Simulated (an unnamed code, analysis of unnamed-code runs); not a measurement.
Computed results, one entry a study.

### SiC (F-43m):Sb_C (−1), core-level shifts

The cell holds 54 atoms: 27 Si, 26 C and 1 Sb. Cell: a = 9.290 Å, b = 9.290 Å, c = 9.290 Å, α = 60.0°, β = 60.0°, γ = 60.0°. It derives from SiC (space group F-43m). Nearest the centre at fractional (0.417, 0.417, 0.417): Sb28 at 0.15 Å, Si33 at 2.23 Å, Si45 at 2.24 Å, Si27 at 2.24 Å, Si29 at 2.53 Å, C34 at 3.15 Å, C46 at 3.15 Å, C16 at 3.15 Å.

| Quantity | Value |
| --- | --- |
| method | plane-wave PAW DFT, PBE; single point of a charged defect supercell with a full core hole on one atom; PAW set soft_1 (and 1 further level or step) |
| program | unnamed code and analysis of the unnamed code runs 0.2.0 |
| settings of one run | cutoff 420 eV, 1×1×1 k-mesh, smearing width 0.01 eV, host energy dense -443.581 eV/atom, host miss at planned k 0.250153 eV/atom, planned k 1x1x1 Gamma-centred, hole atom 34, distance 3.631 Å, PAW set soft 1, cell from the host's, relaxed in a run of its own |
| cost | 7 runs, 45 s in all on 4 threads of Arm Neoverse V1, shared host (the runs of this entry) |
| notes | The run is spin-polarised, with a total moment of 0.00 μB a cell (absolute 0.11). One k-point samples the zone, so gaps and level spacings can miss the band edges. Limits: sampling at the zone centre alone can move energies of charged and open-shell states by tenths of an eV or more in cells of this size; PBE makes the gap too small and tends to spread out bound carriers; spin–orbit coupling, which can matter with heavy atoms, is left out. |
| shift of Si 2p on Si29, 2.5 Å from the centre | -1.03 eV |
| shift of Si 2p on Si33, 2.2 Å from the centre | -0.32 eV |
| shift of C 1s on C34, 3.1 Å from the centre | -0.08 eV |
| shift of Si 2p on Si35, 3.6 Å from the centre | -0.06 eV |

The largest shift is -1.03 eV, on Si29: a lower binding energy, as for an atom that has gained charge or whose hole is screened by the defect's electrons. Total-energy differences hold the final-state screening. The far atom is only some ångströms off, so it stands for the bulk roughly; holes see their images.

[Hosts, paths, dates, database ids (printed as entryN), source tags and the programs' standing remarks are cut or masked in the printed files.]
